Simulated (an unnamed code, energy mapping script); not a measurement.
## TiBr2 in the CdI2 structure: J from the energies of magnetic orders

Wanted: the magnetic order of TiBr2 in the CdI2 structure, its couplings and an estimate of its ordering temperature, by PBE0.

Method: PBE0; plane waves, collinear spin, no spin–orbit coupling, in the unnamed code.

Report form: the programs' logs are mostly left out.

## 1. Starting point

The structure is trigonal, space group P-3m1 (No. 164). Conventional cell: a = 3.921 Å, b = 3.921 Å, c = 6.149 Å, α = 90.00°, β = 90.00°, γ = 120.00°. Nearest to Ti lie 6 Br at 2.72 Å. Nearest to Br lie 3 Ti at 2.72 Å. CdI2 prototype, lattice guessed from radii. Farther neighbours and most contacts between anions are not listed.

This cell was built for the study (CdI2 prototype, lattice guessed from radii), not taken from an experiment; the compound need not form in this structure.

The cell was relaxed beforehand in the unnamed code under PBE with U = 2.4 eV on Ti d, ortho-atomic projectors, D3(BJ) dispersion, from parallel moments.

A hybrid functional removes part of the self-interaction of all shells with no element-specific parameter, at many times the cost.

## 2. Run 1 (parallel; cell A, 6 atoms)

Each cell gets its own parallel run on the same mesh, so that most of the mesh error cancels in the differences.

Input file input.yaml:

```yaml
crystal:
  lattice:
    - [-3.920974148, 0.0, 0.0]
    - [0.0, 0.0, -6.148506263]
    - [0.0, -6.79132644, 0.0]
  atoms:
    - { symbol: Ti, position: [0.5, 0.0, 0.5], spin: 1.0 }
    - { symbol: Ti, position: [0.0, 0.0, 0.0], spin: 1.0 }
    - { symbol: Br, position: [0.500000001, 0.753848552, 0.166666666] }
    - { symbol: Br, position: [0.0, 0.753848552, 0.666666666] }
    - { symbol: Br, position: [0.0, 0.246151448, 0.333333334] }
    - { symbol: Br, position: [0.499999999, 0.246151448, 0.833333334] }
magnetization:
  spin_polarized: true
kpoints:
  mp_grid: { grid: [6, 4, 4] }
hamiltonian:
  xc: pbe0
scf:
  occupations: { method: fermi_dirac, width: 0.05 }
output:
  eigenvalues: true
```

Run with:

```bash
dft run input.yaml --threads 4 --pin off --max-ram 8192MiB --backend cpu --events-out ev --progress --plain --runs-dir out
```

Run time: 5.4 min. Hardware: 4 threads of Arm Neoverse V2, shared host; peak memory 6 GiB; 20 min of CPU time.

Spin moment in the sphere by atom:

| atom | spin moment in the sphere (μB) |
| --- | --- |
| Ti1 | 1.64 |
| Ti2 | 1.64 |
| Br3 | 0.00 |
| Br4 | 0.00 |
| Br5 | 0.00 |
| Br6 | 0.00 |

The run ends ferromagnetic.

## 3. Run 2 (compensated +−; cell A, 6 atoms)

This order reverses 4 of the 6 neighbours at 3.92 Å and 0 of the 2 neighbours at 6.15 Å, counted for an average magnetic atom.

input.yaml, as its differences from that of step 2:

```diff
@@ -7,3 +7,3 @@
     - { symbol: Ti, position: [0.5, 0.0, 0.5], spin: 1.0 }
-    - { symbol: Ti, position: [0.0, 0.0, 0.0], spin: 1.0 }
+    - { symbol: Ti, position: [0.0, 0.0, 0.0], spin: -1.0 }
     - { symbol: Br, position: [0.500000001, 0.753848552, 0.166666666] }
```

The job ended after 3.9 min (4 threads; peak memory 6.1 GiB).

Spin moment in the sphere by atom:

| atom | spin moment in the sphere (μB) |
| --- | --- |
| Ti1 | 1.62 |
| Ti2 | -1.62 |
| Br3 | 0.00 |
| Br4 | 0.00 |
| Br5 | 0.00 |
| Br6 | 0.00 |

The run ends antiferromagnetic, 24.48 meV a magnetic atom below the parallel order of its cell.

## 4. Run 3 (parallel; cell B, 6 atoms)

A new cell needs its own zero of energy.

This run holds the same structure in another cell (b 6.149 → 3.921 Å, c 6.791 → 12.297 Å, γ 90.0 → 120.0°).

Input file input.yaml:

```yaml
crystal:
  lattice:
    - [3.920974148, 0.0, 0.0]
    - [-1.960487074, 3.39566322, 0.0]
    - [0.0, 0.0, 12.297012526]
  atoms:
    - { symbol: Ti, position: [0.0, 0.0, 0.0], spin: 1.0 }
    - { symbol: Ti, position: [0.0, 0.0, 0.5], spin: 1.0 }
    - { symbol: Br, position: [0.333333333, 0.666666667, 0.123075724] }
    - { symbol: Br, position: [0.333333333, 0.666666667, 0.623075724] }
    - { symbol: Br, position: [0.666666667, 0.333333333, 0.376924276] }
    - { symbol: Br, position: [0.666666667, 0.333333333, 0.876924276] }
magnetization:
  spin_polarized: true
kpoints:
  mp_grid: { grid: [7, 7, 2] }
hamiltonian:
  xc: pbe0
scf:
  occupations: { method: fermi_dirac, width: 0.05 }
output:
  eigenvalues: true
```

Wall time 2.1 min (4 threads); peak memory 3.4 GiB; 8.1 min of CPU time.

The run ends ferromagnetic. For each magnetic atom its energy differs from the parallel run of the first cell by -0.04 meV, an error that one common reference would have brought in.

## 5. Order 4: compensated +−, cell B of 6 atoms

This order reverses 0 of the 6 neighbours at 3.92 Å and 2 of the 2 neighbours at 6.15 Å, counted for an average magnetic atom.

input.yaml, as its differences from that of step 4:

```diff
@@ -7,3 +7,3 @@
     - { symbol: Ti, position: [0.0, 0.0, 0.0], spin: 1.0 }
-    - { symbol: Ti, position: [0.0, 0.0, 0.5], spin: 1.0 }
+    - { symbol: Ti, position: [0.0, 0.0, 0.5], spin: -1.0 }
     - { symbol: Br, position: [0.333333333, 0.666666667, 0.123075724] }
```

Run time: 2.5 min. Hardware: 4 threads; peak memory 3.4 GiB.

The run ends antiferromagnetic, 0.07 meV a magnetic atom above the parallel order of its cell.

## 6. Mapping onto a Heisenberg model

Each energy difference is a sum of couplings weighted by the pairs that the order reverses. A few near shells are fitted to the differences by least squares. Energies are those extrapolated to zero occupation width, not the free energies F.

The orders side by side; each is measured from the parallel order in the same cell and on the same mesh:

| order | atoms | energy (meV a magnetic atom) | moments (μB) | moments kept as typed | opposed neighbours at 3.92, 6.15 Å |
| --- | --- | --- | --- | --- | --- |
| parallel in cell A | 6 | 0.00 | 1.64 | yes | 0, 0 |
| compensated +− in cell A | 6 | -24.48 | 1.62 | yes | 4, 0 |
| parallel in cell B | 6 | 0.00 | 1.64 | yes | 0, 0 |
| compensated +− in cell B | 6 | 0.07 | 1.64 | yes | 0, 2 |

The Heisenberg fit (each pair counts twice, positive J is ferromagnetic):

| pair | distance (Å) | neighbours | J (meV) |
| --- | --- | --- | --- |
| Ti–Ti | 3.92 | 6 | -3.06 |
| Ti–Ti | 6.15 | 2 | 0.0178 |

These orders cannot tell some unfitted shells from fitted ones: the value at 3.92 Å holds J(3.92) + J(6.79) + 2 J(7.29) and the value at 6.15 Å holds J(6.15) + 6 J(7.29); other unfitted shells add to the values wholly or in part. No temperature is drawn.

Limits of this fit: open shells started apart.

## 7. Comparison

The first set of orders, under PBE+U (3 eV), took 2.3 min of CPU time summed over its finished orders (seed run apart), these 53 min.

| quantity | this set | first set |
| --- | --- | --- |
| J at 3.92 Å, meV | -3.06 | -2.27 |
| J at 6.15 Å, meV | 0.0178 | 0.0163 |

The coupling that led in the first set goes from -2.27 to -3.06 meV.

## 8. Summary of results

| Quantity | Value |
| --- | --- |
| lowest order tried | compensated +− in cell A |
| largest fitted value (a combination of shells), Ti–Ti at 3.92 Å | -3.06 meV |

In words: Of the orders tried, TiBr2 in the CdI2 structure prefers the order “compensated +− in cell A” under PBE0, with 4 of 6 neighbours at 3.92 Å and 0 of 2 neighbours at 6.15 Å opposed. Orders that were not tried, spirals among them, may lie lower. The coupling at 3.92 Å is 1.3 times that of the first set, at 23 times the CPU time. The largest fitted value is -3.1 meV, at 3.92 Å. It is a combination of shells that these orders cannot split, so neither its size nor its sign can be laid on that pair alone. The orders also reverse pairs at 6.79 and 7.29 Å, which are not fitted, so the fitted values hold their part too. No fitted order reverses the pairs at 7.84 Å, so their coupling is unknown and is set to zero in the model. 2 energy differences fix 2 couplings with none to spare, so the fit tests nothing. In the fitted orders moments change by up to 1.7 % against the parallel run of the same cell, so their size stays put. With a near shell that the orders cannot separate, no temperature is given. The fit is in doubt: open shells started apart. The couplings are then rough, the small ones most of all. The cell was built from a prototype and relaxed; a distortion that needs a larger cell, or another structure that the compound may prefer, is not captured.

[Logs and program files are shortened in this print: banners, set-up blocks, solver, clock and traceback lines can be left out without a mark of their own.]

[Logs are printed without paths, hosts, clocks, repeated set-up lines and the standing remarks that a program may print on its own settings, such as how far it seeks lower states.]

[Hosts, paths, dates, database ids (printed as entryN), source tags and the programs' standing remarks are cut or masked in the printed files.]

[Where a cell is said to come from a database of computed structures, the database is the Materials Project.]
